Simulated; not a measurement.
```xyz
4
Lattice="3.012 0.000 0.000 -1.506 2.608 0.000 0.000 0.000 5.341" Properties=species:S:1:pos:R:3 pbc="T T T" subject="TiC (model cell, started as NiAs type): the cell at rest" method="DFT PBEsol, scalar-relativistic, plane waves, PAW" program="unnamed code" settings_of_one_run="cutoff 420 eV, 15×15×8 k-mesh, Methfessel-Paxton occupations, smearing width 0.15 eV" cost="4 runs, 17 s in all on 4 threads of Arm Neoverse V2, shared host (the runs of this entry)" notes="The structure was built from a prototype and need not be the compound’s stable phase. The starting cell was built on a prototype and not taken from a measurement, so the phase need not exist." space_group_after_relaxation_within_0p01_a="P6_3/mmc" lattice_constant_a="3.012 Å" lattice_constant_b="3.012 Å" lattice_constant_c="5.341 Å" volume_per_atom="10.5 Å³"
Ti    0.000    0.000    0.000
Ti    0.000    0.000    2.670
C     0.000    1.739    1.335
C     1.506    0.869    4.005
```

[Logs are printed without paths, hosts, clocks, repeated set-up lines and the standing remarks that a program may print on its own settings, such as how far it seeks lower states.]

[Hosts, paths, dates, database ids (printed as entryN), source tags and the programs' standing remarks are cut or masked in the printed files.]
